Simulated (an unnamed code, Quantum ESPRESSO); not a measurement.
# AlAs, zinc blende or diamond type, strained in the (001) plane: the peak of the slowest decay at Γ at a withheld member of a series

How the rows were computed: Quantum ESPRESSO 7.5, PBE, GBRV ultrasoft. The cubic cell is relaxed first; each member is held at its strain in the plane while the axis along [001] relaxes. pwcond (ikind = 0) gives the complex bands along [001] at three points across. Fixed occupations. The series steps biaxial strain in the plane.

| biaxial strain in the plane | peak of the slowest decay at Γ (1/Å) |
| --- | --- |
| -4 % | 0.1330 |
| -3 % | 0.1270 |
| -2 % | 0.1210 |
| -1 % | 0.1140 |
| 0 % | 0.1070 |
| 1 % | 0.1010 |
| 2 % | 0.0930 |

One more run was made and is withheld. What is the peak of the slowest decay at Γ at 3 %?

**Fit.** The rows at 1 % and 2 % give a slope of (0.0930 − (0.1010))/(2 − (1)) = −0.008, so a straight line gives 0.0850 1/Å. A parabola through these and the row at 0 % gives 0.0830 1/Å.

**The withheld run.** 0.0860 1/Å. The line misses by −0.0010 and the parabola by −0.0030 1/Å. The line does better here.

**Limits.** Atoms keep their symmetric sites, so polar or tilted distortions are left out; semilocal gaps and decay constants are too small; no spin-orbit coupling; three points across. Members without a usable value, or on the other side of zero field or charge, are not listed.

Wall times in the study that this comes from, which may hold more runs than are used here (PBE, AlAs, 4 atoms), all on 4 MPI ranks of Arm Neoverse V1, shared host:

| program | run | k-mesh | cutoff | runs | wall time |
| --- | --- | --- | --- | --- | --- |
| Quantum ESPRESSO's pw.x | cell relaxation | 6×6×6 | 50 Ry | 8 | 26 to 63 s each |
| Quantum ESPRESSO's pw.x | SCF | 6×6×6 | 40 Ry | 9 | 6.3 to 8 s each |
| Quantum ESPRESSO's pwcond.x | complex bands | – | – | 9 | 2.7 to 3.3 min each |

Each time is that of one step. Some steps read the files of earlier runs, which need not all be listed here.
